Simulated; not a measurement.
# Forces in Ge, the end x = 1 of the diamond Si-Ge line (64 atoms) up the ladder of functionals, part 3 of 3

Aim: see how levels and forces of Ge, the end x = 1 of the diamond Si-Ge line (64 atoms) change from semilocal to hybrid functionals, and at what cost.

Kohn-Sham DFT, PBE, PAW (set soft_2), plane waves.

The cell: 64 Ge. The host structure and its lattice constant were typed by rule, without a check against the phase diagram. The Brillouin zone is sampled at Γ only, in a cell whose shortest periodic width is 12 Å.

So far. Step 6 (Functional PBEsol): Forces differ from the reference by 34 meV/Å r.m.s., 15 % of their size; the pressure by -2.3 GPa. Step 7 (A run with a doubtful setting): The fault in the input: an unknown accuracy word (support_functions.accuracy = "tight"). The fix is to type low, medium or high.

## Step 8: Other settings

This functional strengthens the gradient correction of exchange, which tends to weaken binding against PBE. Changed here: hamiltonian.xc = "revpbe", scf.occupations.method = "tetrahedron_uncorrected" and scf.occupations.width removed.

This step: Kohn-Sham DFT, revPBE, PAW (set soft_2), plane waves.

File input.yaml:

```yaml
crystal:
  lattice:
    - [11.52, 0.0, 0.0]
    - [0.0, 11.52, 0.0]
    - [0.0, 0.0, 11.52]
  atoms:
    [... the 64 atom lines of step 2 ...]
kpoints:
  mp_grid: { grid: [1, 1, 1] }
hamiltonian:
  xc: revpbe
scf:
  occupations: { method: tetrahedron_uncorrected }
output:
  forces: true
  stress: true
  populations: intrinsic
  dos:
    method: { smearing: { sigma: 0.1 } }
    de: 0.1
    projected: { site_lists: { Ge: [Ge] } }
  eigenvalues: true
```

Run with:

```console
$ dft run input.yaml --threads 4 --pin off --max-ram 8192MiB --backend cpu --events-out ev --progress --plain --runs-dir out
```

Numbers of over 12 decimals in the logs are rounded to 6 here.

Log:

```text
Warning: scf.occupations.method: one k-point leaves the tetrahedra no width, so the bands are filled by fermi_dirac at 0.0002 eV. In a gap the Fermi level, from which typed energy windows count, stands in the middle, and a product that sums over its own mesh keeps the tetrahedra and counts from the valence top. [...]
[...]
Crystal: 64 atoms, lattice volume = 1528.824 Å³
Basis set: ecut = 420 eV, 29855 PW (Γ), exchange–correlation on 160×160×160 points (8 copies of the dense FFT grid, shifted against one another)
Bands: 538, of which v1, the nominal top of the filled ones, is band 448 counted from 1 (447 counted from 0)
Symmetry: 1 space group operations
[...]
k-points: 1
[...]
SCF iter   1: F=—  HF=-275131.563004 eV  |F-HF|=—  |Δ(HF+E_count)|=         —  Δρ=2.62e-3  dr2=1.30e-1  ethr=1.77e-3  ⟨swp⟩=6.0  Hψ=1662  notcnv=0  defer=67
[...]
SCF iter   9: F=—  HF=-275131.506515 eV  |F-HF|=—  |Δ(HF+E_count)|=   6.55e-7  Δρ=2.42e-6  dr2=1.89e-7  ethr=1.12e-11  ⟨swp⟩=11.0  Hψ=2187  notcnv=0
SCF iter  10: F=-275131.506515 eV  HF=-275131.506515 eV  |F-HF|=2.74e-8  |Δ(HF+E_count)|=   1.30e-7  Δρ=7.57e-7  dr2=1.17e-8  ethr=1.12e-11  ⟨swp⟩=3.0  Hψ=1118  notcnv=0
SCF 1 converged in 10 iterations: F = -275131.506515 eV  dr2 = 1.17e-8
[...]
SCF converged after 10 iterations
Free energy (F): -275131.506515 eV
[...]
Internal energy: -275131.506515 eV  (E = F + TS)
E sigma→0 (E₀):  -275131.506515 eV
Fermi energy:    8.021820 eV
[...]
Σ components = -275131.506515   (vs F -275131.506515, Δ=0.00e0)
--- Forces (eV/Å), atoms counted from 1 ---
  atom   1  Ge    -0.36191714     0.00762196     0.12241847
  atom   2  Ge     0.23308173     0.00912994     0.15260788
  atom   3  Ge    -0.19761590     0.08854449    -0.14336999
  atom   4  Ge    -0.18349463     0.06898511     0.30041011
[...]
atom  64  Ge    -0.21491040     0.08054766    -0.16175939
  max |Σ_I F_I| component: 3.63e-6 eV/Å
--- Stress (GPa, compression-positive) ---
        3.013626       0.154692      -0.166788
        0.154692       2.885925       0.207557
       -0.166788       0.207557       2.831808
  P = ⅓ Tr σ = 2.9105 GPa (29.105 kbar)
--- Band table (eV) ---
[...]
--- intrinsic populations: 64 sites ---
  site symbol       q [e]
     0     Ge     13.9975
     1     Ge     13.9973
     2     Ge     13.9982
[...]
63     Ge     14.0026
  spilling = -0.000000 (of n_electrons = 896.000000)
```

Elapsed: 20 s, on 4 threads of Intel Xeon Platinum 8488C (Sapphire Rapids), shared host; peak memory 2.4 GiB.

Notices of the run: tetrahedra set aside.

The program set the tetrahedra aside and kept another filling, so they aren't tested. Forces differ from the reference by 112 meV/Å r.m.s., 50 % of their size; the pressure by +0.72 GPa.

## Step 9: All settings compared

Each row is set against the plane-wave reference (Kohn-Sham DFT, PBE, PAW (set soft_2), plane waves; r.m.s. force component 0.223 eV/Å). Times are for 4 threads of Intel Xeon Platinum 8488C (Sapphire Rapids), shared host. The reference's time includes grids, which some other runs skip.

| run | Δ force, r.m.s. (meV/Å) | share of r.m.s. force (%) | Δ pressure (GPa) | cycles | time | host memory (GiB) |
| --- | --- | --- | --- | --- | --- | --- |
| reference | - | - | - | 13 | 29 s | 2.4 |
| functional HSE06 | 88.2 | 39.5 | -4.78 | 50 | 10 min | 6.2 |
| functional r2SCAN (500 eV) | 17.7 | 7.93 | -3.25 | 9 | 44 s | 4.9 |
| functional LDA | 56.5 | 25.3 | -3.97 | 10 | 18 s | 2.3 |
| functional PBEsol | 34.3 | 15.4 | -2.33 | 11 | 22 s | 2.4 |
| hamiltonian.xc = "revpbe", scf.occupations.method = "tetrahedron_uncorrected" and scf.occupations.width removed | 112 | 50.0 | 0.716 | 10 | 20 s | 2.4 |

## Step 10: What the reference run shows

The comparisons rest on this run, so its electronic structure is set out here.

Length of the force by element:

| element | coordination | atoms | mean length of the force (eV/Å) | spread | least | most |
| --- | --- | --- | --- | --- | --- | --- |
| Ge | all | 64 | 0.350 | 0.163 | 0.0355 | 0.833 |

The mean of these charges, 0.019 e, is only the charge that the projection spills.

Löwdin charges by element (they lack the spilled electrons, 0.019 e an atom on average):

| element | coordination | atoms | mean charge (e) | spread | least | most |
| --- | --- | --- | --- | --- | --- | --- |
| Ge | all | 64 | 0.0188 | 0.0027 | 0.0123 | 0.0236 |

States in the cell by windows of 1 eV, zero at the Fermi level; the larger projections on atomic orbitals stand beside the total:

| from (eV) | to (eV) | total | Ge p | Ge s |
| --- | --- | --- | --- | --- |
| -18 | -13 | 0.0 | 0.0 | 0.0 |
| -13 | -12 | 2.0 | 0.0 | 2.0 |
| -12 | -11 | 12.0 | 2.8 | 9.1 |
| -11 | -10 | 32.0 | 7.9 | 24.0 |
| -10 | -9 | 0.0 | 0.0 | 0.0 |
| -9 | -8 | 36.0 | 11.8 | 24.0 |
| -8 | -7 | 8.0 | 4.8 | 3.1 |
| -7 | -6 | 24.0 | 10.4 | 13.4 |
| -6 | -5 | 0.0 | 0.0 | 0.0 |
| -5 | -4 | 12.0 | 4.6 | 7.3 |
| -4 | -3 | 48.2 | 46.6 | 1.2 |
| -3 | -2 | 13.4 | 13.4 | 0.0 |
| -2 | -1 | 62.4 | 62.0 | 0.0 |
| -1 | 0 | 6.0 | 2.7 | 3.2 |
| 0 | 1 | 23.8 | 14.8 | 7.4 |
| 1 | 2 | 33.8 | 23.2 | 9.1 |
| 2 | 3 | 18.5 | 12.6 | 3.8 |
| 3 | 4 | 17.0 | 14.1 | 0.4 |

The curve was stored every 0.10 eV, coarse against its broadening of 0.08 eV, so these counts are rough.

Between -25 and -18 eV lie 640 more states.

The levels nearest the highest filled one (over half full), pooled over k-points and spins:

| level less the highest filled one (eV) | occupation |
| --- | --- |
| -0.880 | 2 |
| -0.869 | 2 |
| -0.843 | 2 |
| -0.837 | 2 |
| -0.814 | 2 |
| 0 | 2 |
| 0.431 | 0.963 |
| 0.433 | 0.92 |
| 0.445 | 0.697 |
| 0.458 | 0.475 |
| 0.463 | 0.406 |
| 0.473 | 0.295 |

Electrostatic potential energy in the ac plane at fractional y = 0.000, with atoms of Ge within 0.2 Å of it. With pseudopotentials it is smooth inside the atoms' cores, unlike the true potential.

Values in eV, 13 rows by 16 columns, each cell a mean:
```
-20   0  10  11  11  10   6 -15 -19   2  10  11  11  10   6 -14
  8   9   9   8   8   9   9   8   8   9   9   8   8   9   9   8
 11  10   5 -16 -19   2  10  11  11  10   5 -16 -19   2  10  11
 11  10   4 -21 -24   0  10  11  11  10   4 -21 -25   0  10  11
 10   9   9   6   5   8   9  10  10   9   8   5   5   8   9  10
-10   4  10  11  11  10   7  -7 -11   4  10  10  11  10   7  -6
-28  -4  10  11  11  11   4 -24 -28  -3  10  11  11  11   4 -23
 -3   6   9  10  10  10   8   1  -2   7   9  10  10  10   8   0
 10  10   8   0  -3   7   9  10  10  10   8   1  -1   7  10  10
 11  11   4 -24 -28  -3  10  11  11  10   4 -24 -28  -2  10  11
 11  10   7  -7 -10   5  10  11  11  10   7  -9 -12   4  10  11
  5   8   9  10  10  10   9   6   5   8   9   9   9   9   9   6
-25  -2  10  11  11  10   5 -20 -24  -1  10  11  11  10   5 -19
```
Columns run along a (11.5 Å; values clipped at the 3rd and 97th percentile), rows up along c (11.5 Å). Atoms in or near the plane, at fractional coordinates: Ge at (0.00, 0.00), Ge at (0.25, 0.25), Ge at (0.00, 0.50), Ge at (0.25, 0.75), Ge at (0.50, 0.00), Ge at (0.75, 0.25), Ge at (0.50, 0.50), Ge at (0.75, 0.75).

Valence density in the ac plane at fractional y = 0.000, with atoms of Ge within 0.2 Å of it. It is the smooth field of the valence electrons, not physical close to the nuclei.

Ten steps, logarithmic in the rise over the least value, from '0' (0 e/Å³) to '9' (35 e/Å³), each cell a mean:
```
85210000000001378521000000000136
22100000000001122210000000000112
00000000000000000000000000000000
00000011110000000000001111000000
00000124531000000000012443100000
00000148962100000000014896210000
00000137852000000000013785200000
00000112211000000000011221100000
00000000000000000000000000000000
11000000000000111100000000000011
43100000000001245310000000000124
96210000000001489621000000000138
85210000000001368521000000000136
22100000000001122110000000000112
00000000000000000000000000000000
00000011110000000000001111000000
00000124431000000000012342100000
00000148962100000000014896210000
00000137852000000000013785210000
00000012211000000000011222100000
00000000000000000000000000000000
11000000000000011100000000000011
43110000000001244310000000000123
97210000000001489621000000000138
```
Columns run along a (11.5 Å), rows up along c (11.5 Å). Atoms in or near the plane, at fractional coordinates: Ge at (0.00, 0.00), Ge at (0.25, 0.25), Ge at (0.00, 0.50), Ge at (0.25, 0.75), Ge at (0.50, 0.00), Ge at (0.75, 0.25), Ge at (0.50, 0.50), Ge at (0.75, 0.75).

Löwdin charges run from +0.01 to +0.02 e, about a mean that is the spilled charge alone. Within 0.4 eV of the Fermi level the largest share is Ge p (62 % of the projected weight).

## Step 11: Distances and neighbours

These statistics describe the geometry on which the runs were made.

Density 5.05 g/cm³, 23.89 Å³ an atom.

Pair distribution function in bins of 0.1 Å:

| r (Å) | total |
| --- | --- |
| 2.25 | 0.00 |
| 2.35 | 0.10 |
| 2.45 | 7.00 |
| 2.55 | 5.11 |
| 2.65 | 0.00 |
| 2.75 | 0.00 |
| 2.85 | 0.00 |
| 2.95 | 0.00 |
| 3.05 | 0.00 |
| 3.15 | 0.00 |
| 3.25 | 0.00 |
| 3.35 | 0.00 |
| 3.45 | 0.00 |
| 3.55 | 0.00 |
| 3.65 | 0.00 |
| 3.75 | 0.00 |
| 3.85 | 0.00 |
| 3.95 | 0.00 |
| 4.05 | 11.60 |
| 4.15 | 2.13 |
| 4.25 | 0.00 |
| 4.35 | 0.00 |
| 4.45 | 0.00 |
| 4.55 | 0.00 |
| 4.65 | 0.00 |
| 4.75 | 8.37 |
| 4.85 | 1.63 |
| 4.95 | 0.00 |
| 5.05 | 0.00 |
| 5.15 | 0.00 |
| 5.25 | 0.00 |
| 5.35 | 0.00 |
| 5.45 | 0.00 |
| 5.55 | 0.00 |
| 5.65 | 0.04 |
| 5.75 | 3.17 |
| 5.85 | 0.23 |
| 5.95 | 0.00 |
| 6.05 | 0.00 |
| 6.15 | 0.02 |
| 6.25 | 4.73 |
| 6.35 | 1.04 |
| 6.45 | 0.00 |
| 6.55 | 0.00 |

Bonds by pair of elements; cutoffs follow the first minimum of g(r), held within bounds set by covalent radii, and pairs that aren't listed don't count as bonded:

| pair A-B | cutoff (Å) | bonds | mean length (Å) | spread (Å) | shortest (Å) | B about A | A about B |
| --- | --- | --- | --- | --- | --- | --- | --- |
| Ge-Ge | 2.93 | 128 | 2.49 | 0.027 | 2.4 | 4 | 4 |

How many atoms have how many bonded neighbours:

| element | mean | 4 |
| --- | --- | --- |
| Ge | 4 | 64 |

Rings of the network by King's shortest-path rule, up to 12 atoms, one path for each pair of neighbours; H, halogens, alkali and alkaline-earth atoms are left out, and the last column divides by all other atoms, bonded or not:

| ring size (atoms) | rings | per network atom |
| --- | --- | --- |
| 6 | 126 | 1.97 |

The first maximum of g(r) stands at about 2.49 Å. Counting bonds as in the table, all Ge atoms have 4 bonded neighbours. All rings counted have 6 atoms.

Local excerpt of 8 atoms (numbers count through the whole input) about Ge23, which bears the longest force; x, y, z are measured from there.

| atom | x | y | z | distance (Å) | bonds | Löwdin charge (e) | Fx | Fy | Fz (eV/Å) |
| --- | --- | --- | --- | --- | --- | --- | --- | --- | --- |
| Ge23 | 0.00 | 0.00 | 0.00 | 0.00 | 4 | 0.02 | -0.40 | -0.58 | -0.44 |
| Ge24 | 1.39 | 1.38 | 1.39 | 2.40 | 4 | 0.02 | 0.46 | 0.49 | 0.44 |
| Ge18 | -1.47 | -1.49 | 1.39 | 2.51 | 4 | 0.02 | -0.03 | 0.50 | 0.07 |
| Ge30 | 1.43 | -1.47 | -1.46 | 2.51 | 4 | 0.01 | -0.24 | 0.07 | -0.09 |
| Ge28 | -1.47 | 1.41 | -1.48 | 2.52 | 4 | 0.02 | 0.12 | -0.17 | -0.02 |
| Ge5 | -0.03 | 2.84 | 2.86 | 4.03 | 4 | 0.02 | -0.05 | 0.04 | -0.41 |
| Ge33 | 2.85 | 2.85 | -0.06 | 4.03 | 4 | 0.02 | 0.08 | -0.10 | 0.30 |
| Ge1 | -2.87 | 2.84 | -0.05 | 4.04 | 4 | 0.02 | -0.45 | 0.10 | 0.01 |

The column of bonds counts only the pairs Ge-Ge within 2.93 Å; other neighbours, such as metal atoms beside each other in a compound, aren't counted, and periodic images can show an atom twice.

## Step 12: Summary of results

```
free energy per atom        : -4294.8484 eV/atom
density                     : 5.049 g/cm³
pressure                    : 2.195 GPa
r.m.s. force component      : 0.2232 eV/Å
wall time of the 6 DFT runs : 12 min
```

In words: Changes of model move the forces as follows: functional r2SCAN (500 eV) (7.9 %), functional PBEsol (15 %), functional LDA (25 %), functional HSE06 (40 %) and hamiltonian.xc = "revpbe", scf.occupations.method = "tetrahedron_uncorrected" and scf.occupations.width removed (50 %).

Levels near the Fermi energy are neither full nor empty under the smearing, so no gap is quoted. Counting bonds as in the table, all Ge atoms have 4 bonded neighbours.

Caveats: The geometry was built by rule, was displaced at random and isn't relaxed at this level: its force components are 0.22 eV/Å r.m.s. The pressure of 2.2 GPa belongs to a cell and atoms that aren't relaxed at this level.

[Logs are printed without paths, hosts, clocks, repeated set-up lines and the standing remarks that a program may print on its own settings, such as how far it seeks lower states.]

[Hosts, paths, dates, database ids (printed as entryN), source tags and the programs' standing remarks are cut or masked in the printed files.]
